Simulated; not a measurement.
# NaScSe2: complex band structure

Aim: relax a made-up compound, NaScSe2, and see how good a tunnel barrier it would be. It is built by putting Na for Ag, Se for S in the ScAgS2 structure of space group R3m, with the volume rescaled by atomic radii. The parent structure comes from the Materials Project.

Calculated with an electronic-structure code; r2SCAN DFT, plane waves, PAW files, in the first sound run; inputs show where later runs differ.

The structure was built from a prototype and need not be the compound's stable phase.

### 1. Set-up

The structure is trigonal, space group R3m (No. 160). Conventional cell: a = 3.956 Å, b = 3.956 Å, c = 21.722 Å, α = 90.00°, β = 90.00°, γ = 120.00°. Sc has 6 Se at 2.69 to 2.79 Å nearest. Na has 4 Se at 2.55 to 2.83 Å nearest. Nearest to Se lie 1 Na at 2.55 Å and 3 Sc at 2.69 Å. Nearest to Se lie 3 Sc at 2.79 Å and 3 Na at 2.83 Å. It derives from ScAgS2. Na for Ag, Se for S in the ScAgS2 structure of space group R3m. Farther neighbours and most contacts between anions are not listed.

### 2. Cell and atoms at rest

The substituted atoms don't fit the parent's cell, so cell and atoms relax together. A small smearing keeps the run stable in case the gap closes on the way.

input.yaml

```yaml
crystal:
  lattice:
    - [1.9778596126, 1.1419177798, 7.2408120511]
    - [-1.9778596126, 1.1419177798, 7.2408120511]
    - [0.0, -2.2838355596, 7.2408120511]
  atoms:
    - { symbol: Sc, position: [0.00010967, 0.00010967, 0.00010967] }
    - { symbol: Na, position: [0.15055341, 0.15055341, 0.15055341] }
    - { symbol: Se, position: [0.26806344, 0.26806344, 0.26806344] }
    - { symbol: Se, position: [0.74027448, 0.74027448, 0.74027448] }
kpoints:
  mp_grid: { grid: [6, 6, 6] }
scf:
  occupations: { method: gaussian, width: 0.03 }
hamiltonian:
  xc: r2scan
output:
  forces: true
  stress: true
relax:
  f_tol: 0.02
  max_steps: 60
  cell: {}
```

Started as:

```sh
dft run input.yaml --threads 2 --pin off --max-ram 4096MiB --backend cpu --events-out ev --progress --plain --runs-dir out
```

Numbers of over 12 decimals in the logs are rounded to 6 here.

What it wrote:

```text
basis.fft_grid_basis auto: the FFT boxes are laid along the combinations [[1, 0, -1], [0, 1, -1], [0, 0, 1]] of the cell's own vectors, 3.956, 3.956 and 7.592 Å long. The dense box has 30×30×60 points. Along the cell's own vectors, as sized, it would have 60×60×60, 4.00 times as many. Of the 6 symmetry operations that the crystal satisfies within crystal.symmetry.tolerance (time reversal apart; of a slab, those that  [...]
Engine: dft, aarch64-unknown-linux-gnu
Pseudopotentials: kind: paw
Pseudopotential: Sc, paw, valence charge 11, recommended cutoff 500 eV (meta_gga), Sc.paw
Pseudopotential: Na, paw, valence charge 9, recommended cutoff 500 eV (meta_gga), Na.paw
Pseudopotential: Se, paw, valence charge 16, recommended cutoff 500 eV (meta_gga), Se.paw
Functional definition: r2SCAN
  parameter k0 = 0.174
  parameter k1 = 0.065
  parameter a1 = 4.9479
  exchange = r2scan_x(k0 = k0, k1 = k1, a1 = a1)
  correlation = r2scan_c
Crystal: 4 atoms, lattice volume = 98.123 Å³
Basis set: ecut = 500 eV, 2475 PW (Γ), FFT grids on a1−a3, a2−a3, a3, exchange–correlation on 120×120×240 points (64 copies of the dense FFT grid, shifted against one another)
Bands: 32, of which v1, the nominal top of the filled ones, is band 26 counted from 1 (25 counted from 0)
Symmetry: 6 space group operations
Space group: R3m (ITA 160), of the structure as read, at distance tolerance 4.6e-5 Å
k-points: 32 of 216 (time reversal used)
Non-local potential: Sc, projectors of the file, l = 0: 3, l = 1: 2, l = 2: 3, l = 3: 1
Non-local potential: Na, projectors of the file, l = 0: 3, l = 1: 2, l = 2: 1
Non-local potential: Se, projectors of the file, l = 0: 2, l = 1: 2, l = 2: 3, l = 3: 1
PAW form: soft (Blöchl's): semilocal exchange-correlation on the pseudo side does not see the compensation charge
PAW frozen core: Sc, regenerated for the run's functional (the file was generated under x = pbe(κ = 0.804, μ = 0.219515), c = pbe(β = 0.066725))
PAW frozen core: Na, regenerated for the run's functional (the file was generated under x = pbe(κ = 0.804, μ = 0.219515), c = pbe(β = 0.066725))
PAW frozen core: Se, regenerated for the run's functional (the file was generated under x = pbe(κ = 0.804, μ = 0.219515), c = pbe(β = 0.066725))
PAW one-centre angular grid: Sc, 590 points (default); XC on 160 Gauss nodes
PAW one-centre angular grid: Na, 302 points (default); XC on 339 of its mesh's 2595 points in the sphere
PAW one-centre angular grid: Se, 590 points (default); XC on 160 Gauss nodes
Initial density: superposition of atomic densities (neutral atoms: chi_scale 0, normalization atom), corrected by the library's trained network
Initial wavefunctions: pseudopotential atomic-orbital guess
Functional: x = r2scan, c = r2scan; τ floored in thin density (d = 2e-4 eV/Å³)
SCF iter   1: F=—  HF=-14592.300866 eV  |F-HF|=—  |Δ(HF+E_count)|=         —  Δρ=9.99e-3  dr2=1.60e-1  dr2_τ=1.95e-2  ethr=1.77e-3  ⟨swp⟩=5.8  Hψ=3633  notcnv=0  defer=5
preconditioner: auto → Resta (q_TF=auto, 2.454 Å⁻¹)  ε∞=4.1  [insulator: Δε(μ)=2.071 eV  Ē_g=8.526 eV  σ=0.030 eV  W_gap=1.00  n_scr=28 (ndim 8)  ℏωp=15.0 eV  f_vac=0.137  D(μ)=0.00/eV (n_scr^D=0)  ε∞_Penn≈4.1]
SCF iter   2: F=—  HF=-14592.314336 eV  |F-HF|=—  |Δ(HF+E_count)|=   1.35e-2  Δρ=2.42e-3  dr2=4.84e-3  dr2_τ=2.19e-3  ethr=3.08e-4  ⟨swp⟩=3.9  Hψ=2279  notcnv=0  defer=34
SCF iter   3: F=—  HF=-14592.315328 eV  |F-HF|=—  |Δ(HF+E_count)|=   9.93e-4  Δρ=1.29e-3  dr2=1.54e-3  dr2_τ=1.14e-4  ethr=9.32e-6  ⟨swp⟩=2.9  Hψ=1973  notcnv=0  defer=2
automatic band count: iteration 3 solves 31 bands in place of 32: the levels show a gap, and the empty bands left out lie too high to hold charge; the band table lists the bands solved (type scf.n_extra_bands for more)
SCF iter   4: F=—  HF=-14592.315725 eV  |F-HF|=—  |Δ(HF+E_count)|=   3.97e-4  Δρ=3.05e-4  dr2=8.03e-5  dr2_τ=6.21e-6  ethr=2.97e-6  ⟨swp⟩=2.0  Hψ=1404  notcnv=0  defer=2
SCF iter   5: F=—  HF=-14592.315728 eV  |F-HF|=—  |Δ(HF+E_count)|=   3.15e-6  Δρ=9.98e-5  dr2=1.35e-5  dr2_τ=3.35e-7  ethr=1.54e-7  ⟨swp⟩=2.0  Hψ=1766  notcnv=0  defer=2
SCF iter   6: F=—  HF=-14592.315734 eV  |F-HF|=—  |Δ(HF+E_count)|=   6.01e-6  Δρ=2.69e-5  dr2=9.67e-7  dr2_τ=2.67e-8  ethr=2.60e-8  ⟨swp⟩=2.0  Hψ=1246  notcnv=0  defer=2
SCF iter   7: F=-14592.315734 eV  HF=-14592.315734 eV  |F-HF|=2.87e-9  |Δ(HF+E_count)|=   5.45e-7  Δρ=9.27e-6  dr2=9.75e-8  dr2_τ=3.86e-9  ethr=1.92e-10  ⟨swp⟩=4.5  Hψ=3638  notcnv=0
SCF 1 converged in 7 iterations: F = -14592.315734 eV  dr2 = 9.75e-8
  greatest PAW one-centre occupation: 1.000 electrons in one spin orbital (limit 2), on the Na atom at site 1 (counted from 0), in its partial waves of l = 0
relax step   1: F+E_penalty+E_count = -14592.31573442 eV  Δ(F+E_penalty+E_count) = +0.000e0 eV  max|allowed force component| = 8.652e-1 eV/Å  Δτ_max = 0.0000 Å  P = +1.462 GPa  Ω = 98.123 Å³  (7 SCF iters, dr2 threshold 1.00e-7 eV, accepted)
Crystal: 4 atoms, lattice volume = 101.073 Å³
Basis set: ecut = 500 eV, 2553 PW (Γ), FFT grids on a1−a3, a2−a3, a3, exchange–correlation on 120×120×240 points (64 copies of the dense FFT grid, shifted against one another)
Initial density: handed on by an earlier stage of this run
Initial wavefunctions: those handed on with the density
iter 1 solved again at ethr=7.34e-5 eV; its pass at ethr=3.10e-3 eV (dr2=3.82e-2 eV) is discarded
SCF iter   1: F=—  HF=-14592.233848 eV  |F-HF|=—  |Δ(HF+E_count)|=         —  Δρ=8.13e-3  dr2=3.86e-2  dr2_τ=1.74e-1  ethr=7.34e-5  ⟨swp⟩=1.0  Hψ=4988  notcnv=0
automatic band count: iteration 1 solves 30 bands in place of 32: the levels show a gap, and the empty bands left out lie too high to hold charge; the band table lists the bands solved (type scf.n_extra_bands for more)
preconditioner: auto → Resta (q_TF=auto, 2.442 Å⁻¹)  ε∞=4.8  [insulator: Δε(μ)=1.744 eV  Ē_g=7.616 eV  σ=0.030 eV  W_gap=1.00  n_scr=28 (ndim 8)  ℏωp=14.8 eV  f_vac=0.161  D(μ)=0.00/eV (n_scr^D=0)  ε∞_Penn≈4.8]
SCF iter   2: F=—  HF=-14592.398493 eV  |F-HF|=—  |Δ(HF+E_count)|=   1.65e-1  Δρ=4.14e-3  dr2=9.06e-3  dr2_τ=4.64e-4  ethr=7.34e-5  ⟨swp⟩=2.6  Hψ=1943  notcnv=0
SCF iter   3: F=—  HF=-14592.398439 eV  |F-HF|=—  |Δ(HF+E_count)|=   5.43e-5  Δρ=7.98e-4  dr2=1.14e-3  dr2_τ=5.21e-5  ethr=1.74e-5  ⟨swp⟩=2.0  Hψ=1652  notcnv=0
SCF iter   4: F=—  HF=-14592.398504 eV  |F-HF|=—  |Δ(HF+E_count)|=   6.58e-5  Δρ=3.04e-4  dr2=1.57e-4  dr2_τ=3.20e-6  ethr=2.19e-6  ⟨swp⟩=2.0  Hψ=1247  notcnv=0
SCF iter   5: F=—  HF=-14592.398535 eV  |F-HF|=—  |Δ(HF+E_count)|=   3.08e-5  Δρ=9.36e-5  dr2=1.49e-5  dr2_τ=8.34e-7  ethr=3.01e-7  ⟨swp⟩=2.0  Hψ=1248  notcnv=0
SCF iter   6: F=—  HF=-14592.398537 eV  |F-HF|=—  |Δ(HF+E_count)|=   1.71e-6  Δρ=3.06e-5  dr2=1.91e-6  dr2_τ=4.71e-8  ethr=2.87e-8  ⟨swp⟩=2.0  Hψ=1568  notcnv=0
SCF iter   7: F=—  HF=-14592.398538 eV  |F-HF|=—  |Δ(HF+E_count)|=   6.94e-7  Δρ=1.48e-5  dr2=4.19e-7  dr2_τ=1.73e-8  ethr=7.69e-10  ⟨swp⟩=4.0  Hψ=3563  notcnv=0
SCF iter   8: F=-14592.398537 eV  HF=-14592.398537 eV  |F-HF|=2.46e-8  |Δ(HF+E_count)|=   3.28e-7  Δρ=5.71e-6  dr2=3.41e-8  dr2_τ=1.67e-9  ethr=7.69e-10  ⟨swp⟩=4.0  Hψ=3520  notcnv=0
SCF 2 converged in 8 iterations: F = -14592.398537 eV  dr2 = 3.41e-8
relax step   2: F+E_penalty+E_count = -14592.39853728 eV  Δ(F+E_penalty+E_count) = -8.280e-2 eV  max|allowed force component| = 4.465e-1 eV/Å  Δτ_max = 0.1025 Å  P = +1.017 GPa  Ω = 101.073 Å³  energy of the carried Pulay correction = -4.341e-4 eV  (8 SCF iters, dr2 threshold 4.00e-7 eV, accepted)
Crystal: 4 atoms, lattice volume = 101.990 Å³
Basis set: ecut = 500 eV, 2565 PW (Γ), FFT grids on a1−a3, a2−a3, a3, exchange–correlation on 120×120×240 points (64 copies of the dense FFT grid, shifted against one another)
iter 1 solved again at ethr=3.28e-5 eV; its pass at ethr=3.10e-3 eV (dr2=1.71e-2 eV) is discarded
SCF iter   1: F=—  HF=-14592.325298 eV  |F-HF|=—  |Δ(HF+E_count)|=         —  Δρ=5.03e-3  dr2=1.70e-2  dr2_τ=1.74e-1  ethr=3.28e-5  ⟨swp⟩=1.5  Hψ=4698  notcnv=0
automatic band count: iteration 1 solves 30 bands in place of 32: the levels show a gap, and the empty bands left out lie too high to hold charge; the band table lists the bands solved (type scf.n_extra_bands for more)
preconditioner: auto → Resta (q_TF=auto, 2.439 Å⁻¹)  ε∞=4.7  [insulator: Δε(μ)=1.816 eV  Ē_g=7.627 eV  σ=0.030 eV  W_gap=1.00  n_scr=28 (ndim 8)  ℏωp=14.7 eV  f_vac=0.162  D(μ)=0.00/eV (n_scr^D=0)  ε∞_Penn≈4.7]
SCF iter   2: F=—  HF=-14592.428270 eV  |F-HF|=—  |Δ(HF+E_count)|=   1.03e-1  Δρ=2.87e-3  dr2=5.51e-3  dr2_τ=4.71e-4  ethr=3.26e-5  ⟨swp⟩=2.1  Hψ=1924  notcnv=0
SCF iter   3: F=—  HF=-14592.427155 eV  |F-HF|=—  |Δ(HF+E_count)|=   1.12e-3  Δρ=4.96e-4  dr2=3.02e-4  dr2_τ=4.39e-5  ethr=1.06e-5  ⟨swp⟩=2.0  Hψ=1440  notcnv=0
SCF iter   4: F=—  HF=-14592.427199 eV  |F-HF|=—  |Δ(HF+E_count)|=   4.44e-5  Δρ=2.17e-4  dr2=2.74e-5  dr2_τ=6.56e-6  ethr=5.80e-7  ⟨swp⟩=2.0  Hψ=1728  notcnv=0
SCF iter   5: F=—  HF=-14592.427223 eV  |F-HF|=—  |Δ(HF+E_count)|=   2.43e-5  Δρ=8.13e-5  dr2=6.49e-6  dr2_τ=6.59e-7  ethr=5.28e-8  ⟨swp⟩=2.0  Hψ=1792  notcnv=0
SCF iter   6: F=—  HF=-14592.427226 eV  |F-HF|=—  |Δ(HF+E_count)|=   3.11e-6  Δρ=3.29e-5  dr2=1.10e-6  dr2_τ=6.14e-8  ethr=1.25e-8  ⟨swp⟩=2.0  Hψ=1778  notcnv=0
SCF iter   7: F=-14592.427227 eV  HF=-14592.427227 eV  |F-HF|=2.61e-8  |Δ(HF+E_count)|=   3.70e-7  Δρ=7.44e-6  dr2=1.01e-7  dr2_τ=3.08e-9  ethr=7.69e-10  ⟨swp⟩=4.0  Hψ=3584  notcnv=0
SCF 3 converged in 7 iterations: F = -14592.427227 eV  dr2 = 1.01e-7
relax step   3: F+E_penalty+E_count = -14592.42722678 eV  Δ(F+E_penalty+E_count) = -2.869e-2 eV  max|allowed force component| = 1.032e-1 eV/Å  Δτ_max = 0.0582 Å  P = +0.094 GPa  Ω = 101.990 Å³  energy of the carried Pulay correction = -5.664e-4 eV  (7 SCF iters, dr2 threshold 4.00e-7 eV, accepted)
[...]
relax step   4: F+E_penalty+E_count = -14592.42817361 eV  Δ(F+E_penalty+E_count) = -9.468e-4 eV  max|allowed force component| = 3.707e-2 eV/Å  Δτ_max = 0.0050 Å  P = +0.012 GPa  Ω = 102.213 Å³  energy of the carried Pulay correction = -5.985e-4 eV  (5 SCF iters, dr2 threshold 4.00e-7 eV, accepted)
[...]
relax step   5: F+E_penalty+E_count = -14592.42832536 eV  Δ(F+E_penalty+E_count) = -1.517e-4 eV  max|allowed force component| = 1.876e-3 eV/Å  Δτ_max = 0.0043 Å  P = -0.001 GPa  Ω = 102.305 Å³  energy of the carried Pulay correction = -6.116e-4 eV  (6 SCF iters, dr2 threshold 8.59e-8 eV, accepted)
Initial wavefunctions: pseudopotential atomic-orbital guess (no wavefunctions were taken with the density)
iter 1 solved again at ethr=5.06e-8 eV; its pass at ethr=3.10e-3 eV (dr2=2.63e-5 eV) is discarded
SCF iter   1: F=—  HF=-14592.427844 eV  |F-HF|=—  |Δ(HF+E_count)|=         —  Δρ=2.82e-4  dr2=2.60e-6  dr2_τ=6.12e-6  ethr=5.06e-8  ⟨swp⟩=3.0  Hψ=6204  notcnv=0
preconditioner: auto → Resta (q_TF=auto, 2.437 Å⁻¹)  ε∞=4.2  [insulator: Δε(μ)=1.797 eV  Ē_g=8.170 eV  σ=0.030 eV  W_gap=1.00  n_scr=28 (ndim 8)  ℏωp=14.7 eV  f_vac=0.163  D(μ)=0.00/eV (n_scr^D=0)  ε∞_Penn≈4.2]
SCF iter   2: F=—  HF=-14592.428954 eV  |F-HF|=—  |Δ(HF+E_count)|=   1.11e-3  Δρ=1.43e-4  dr2=6.00e-7  dr2_τ=9.47e-6  ethr=5.01e-9  ⟨swp⟩=2.1  Hψ=2042  notcnv=0
SCF iter   3: F=—  HF=-14592.429086 eV  |F-HF|=—  |Δ(HF+E_count)|=   1.32e-4  Δρ=2.79e-5  dr2=6.74e-8  dr2_τ=3.49e-7  ethr=1.15e-9  ⟨swp⟩=2.1  Hψ=1970  notcnv=0
SCF iter   4: F=—  HF=-14592.429090 eV  |F-HF|=—  |Δ(HF+E_count)|=   3.91e-6  Δρ=3.62e-6  dr2=7.70e-9  dr2_τ=4.06e-9  ethr=1.30e-10  ⟨swp⟩=2.0  Hψ=1748  notcnv=0
SCF iter   5: F=—  HF=-14592.429090 eV  |F-HF|=—  |Δ(HF+E_count)|=   3.63e-8  Δρ=8.86e-7  dr2=9.25e-10  dr2_τ=9.61e-11  ethr=1.48e-11  ⟨swp⟩=2.0  Hψ=1472  notcnv=0
SCF iter   6: F=—  HF=-14592.429090 eV  |F-HF|=—  |Δ(HF+E_count)|=  5.40e-10  Δρ=2.93e-7  dr2=2.21e-10  dr2_τ=3.31e-12  ethr=1.78e-12  ⟨swp⟩=2.0  Hψ=1792  notcnv=0
SCF iter   7: F=-14592.429090 eV  HF=-14592.429090 eV  |F-HF|=9.09e-12  |Δ(HF+E_count)|=  5.46e-12  Δρ=1.19e-7  dr2=3.88e-11  dr2_τ=1.33e-12  ethr=1.00e-12  ⟨swp⟩=3.0  Hψ=4253  notcnv=0
SCF 6 converged in 7 iterations: F = -14592.429090 eV  dr2 = 3.88e-11
relax step   6: F+E_penalty+E_count = -14592.42908956 eV  Δ(F+E_penalty+E_count) = -7.642e-4 eV  max|allowed force component| = 1.872e-3 eV/Å  Δτ_max = 0.0000 Å  P = +0.004 GPa  Ω = 102.305 Å³  stress off target by 8.37e-3 GPa  SCF on the basis re-selected at this cell (its energy is not comparable with the rows above)  (7 SCF iters)
basis re-selected at this cell: Δ(F+E_penalty+E_count) = -7.642e-4 eV, ΔP = +0.004 GPa vs the last step (what re-selecting the basis moved, of the pressure what is left beyond the Pulay correction that the steps carried, after the strain that the cell walked since its last selection, with what the two solves' SCF thresholds leave and, on support functions, any second-order correction that the steps lacked; it is no m [...]
SCF converged after 7 iterations
Free energy (F): -14592.429090 eV
Harris-Foulkes:  -14592.429090 eV  (|F-HF|=9.09e-12)
Internal energy: -14592.429090 eV  (E = F + TS)
E sigma→0 (E₀):  -14592.429090 eV
Fermi energy:    6.762824 eV
--- Per-component energies (eV) ---
  E_band       = -1240.660251
  E_kinetic    = 622.239605
  E_local      = -7844.824943  (includes V_loc(G=0)·N_el)
  E_nonlocal   = -997.411523
  E_hartree    = 3562.140245
  E_xc         = -337.006268
  E_vxc        = -412.769115  (∫ρ·V_xc dr)
  E_paw        = -5079.659711  (= ΣΔE_a)
  E_vpaw       = 243.158121  (= ΣTr[D̂ρ^β])
  E_aug_tail   = -0.000414  (compensation charges beyond the density's cutoff)
  E_vtau       = 24.667328  (kinetic-family band-sum trace: ∫τ·v_τ [+ j·A + Jᵃ·Aᵃ] dr)
  E_ewald      = -4514.111782
  E_core_change = -3.794300  (= ΣΔE_core)
  E_smearing   = -0.000000  (= −TS)
  E_closure    = -0.000000  (closes the sum)
  Σ components = -14592.429090   (vs F -14592.429090, Δ=0.00e0)
--- Forces (eV/Å), atoms counted from 1 ---
  atom   1  Sc    -0.00000000    -0.00000000    -0.00154687
  atom   2  Na     0.00000000     0.00000000     0.00169783
  atom   3  Se    -0.00000000     0.00000000    -0.00167905
  atom   4  Se     0.00000000     0.00000000     0.00198607
  max |Σ_I F_I| component: 4.58e-4 eV/Å
--- Stress (GPa, compression-positive) ---
        0.001444       0.000000      -0.000000
        0.000000       0.001444      -0.000000
       -0.000000      -0.000000       0.008367
  P = ⅓ Tr σ = 0.0038 GPa (0.038 kbar)
--- Relaxed structure (5 steps of the walk, 5 accepted, 1 SCFs on fresh bases) ---
  F+E_penalty+E_count = -14592.42908956 eV   max|allowed force component| = 1.872e-3 eV/Å   (the final SCF, on the basis selected at the relaxed cell)
  cell:  # Å, volume = 102.3052 Å³
    - [1.970779, 1.137830, 7.603813]
    - [-1.970779, 1.137830, 7.603813]
    - [0, -2.275659, 7.603813]
  atoms:
    - { symbol: Sc, position: [0.000382201, 0.000382201, 0.000382201] }
    - { symbol: Na, position: [0.149787, 0.149787, 0.149787] }
    - { symbol: Se, position: [0.271675, 0.271675, 0.271675] }
    - { symbol: Se, position: [0.737157, 0.737157, 0.737157] }
```

Run time: 53 s. Hardware: 2 threads of Arm Neoverse V2, shared host; peak memory 0.61 GiB.

Step by step:

| step | energy less that of the first step (eV) | largest force component (eV/Å) | pressure (GPa) | volume (Å³) |
| --- | --- | --- | --- | --- |
| 1 | 0.0000 | 0.8652 | 1.46 | 98.12 |
| 2 | -0.0828 | 0.4465 | 1.02 | 101.07 |
| 3 | -0.1115 | 0.1032 | 0.09 | 101.99 |
| 4 | -0.1124 | 0.0371 | 0.01 | 102.21 |
| 5 | -0.1126 | 0.0019 | 0.00 | 102.31 |
| 6* | -0.1134 | 0.0019 | 0.00 | 102.31 |

Relaxation steps marked * repeat the geometry before them on a plane-wave basis chosen anew for their cell, so energy and pressure can jump there.

The run keeps the 6 symmetry operations that it works with, so distortions that break them were not tested.

```csv
"conventional cell, symmetrised",before,after,change
a (Å),3.956,3.942,-0.4 %
b (Å),3.956,3.942,-0.4 %
c (Å),21.722,22.811,+5.0 %
volume (Å³/atom),24.53,25.58,+4.3 %
```

The atoms that moved most (Å, as changes of fractional coordinates times the final cell):

| atom | dx | dy | dz | length |
| --- | --- | --- | --- | --- |
| Se3 | 0.000 | 0.000 | 0.082 | 0.082 |
| Se4 | 0.000 | 0.000 | -0.071 | 0.071 |
| Na2 | 0.000 | 0.000 | -0.017 | 0.017 |
| Sc1 | 0.000 | 0.000 | 0.006 | 0.006 |

Numbers from this step:

```
free energy  : -14592.4291 eV
Fermi energy : 6.763 eV
pressure     : 0.003752 GPa
```

The largest force component on a free atom ends at 0.0019 eV/Å.

(Continued in part 2 of 3.)

[Logs are printed without paths, hosts, clocks, repeated set-up lines and the standing remarks that a program may print on its own settings, such as how far it seeks lower states.]

[Hosts, paths, dates, database ids (printed as entryN), source tags and the programs' standing remarks are cut or masked in the printed files.]
